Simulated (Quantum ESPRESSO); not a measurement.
## AlP, zinc blende: the electronic dielectric constant against change of volume

How does ε∞, from linear response (ph.x, fixed occupations, ions clamped), follow the change of volume?

Calculated with Quantum ESPRESSO 7.5, PBEsol, GBRV 1.5 ultrasoft potentials, cutoff 680 eV, Fermi–Dirac smearing 0.02 eV, k-mesh 9×9×9, no spin polarisation, no spin-orbit coupling.

Reference cell, relaxed at zero pressure with PBEsol (F-43m): a = 3.8662 Å, b = 3.8662 Å, c = 3.8662 Å, α = 60.00°, β = 60.00°, γ = 60.00°.

```
atom       x       y       z
   P  0.7500  0.7500  0.7500
  Al  0.0000  0.0000  0.0000
```

| change of volume (%) | V (Å³/atom) | ε∞ | gap (eV) |
| --- | --- | --- | --- |
| −6 | 19.206 | 8.403 | 1.323 |
| −2 | 20.023 | 8.430 | 1.410 |
| 0 | 20.432 | 8.458 | 1.450 |
| 2 | 20.841 | 8.495 | 1.488 |
| 4 | 21.249 | 8.541 | 1.523 |
| 6 | 21.658 | 8.596 | 1.557 |

**Question.** Give the ε∞ and the long-wavelength refractive index at x = -4, a row left out above (x is the first column).

Least squares with ε = e0 + e1 x + e2 x² gives e0 = 8.4580, e1 = 0.016107 and e2 = 0.001155. At x = -4 this is 8.412, so n = √ε = 2.900. The run itself gives 8.412, so the estimate misses by 0.000, a rounding's worth.

Along the table the mean ε∞ and the gap move the same way, so the smallest gap doesn't set the screening here. Semilocal functionals tend to give ε∞ too large, the k-mesh wasn't converged for it (a zone-centred mesh of this size overestimates it where the gap is small), and polar lattice vibrations add to the static constant, which isn't calculated here.

Measured cost of this study's runs, whether or not they are used above (Quantum ESPRESSO's pw.x, PBEsol, AlP, 2 atoms, k-mesh 9×9×9, cutoff 680.3 eV), all on 4 MPI ranks of Arm Neoverse V2, shared host:

| run | runs | wall time |
| --- | --- | --- |
| cell relaxation | 1 | 7.8 s |
| relaxation of atoms, bands at fixed density and linear response | 7 | 25 to 28 s each |

[Logs are printed without paths, hosts, clocks, repeated set-up lines and the standing remarks that a program may print on its own settings, such as how far it seeks lower states.]
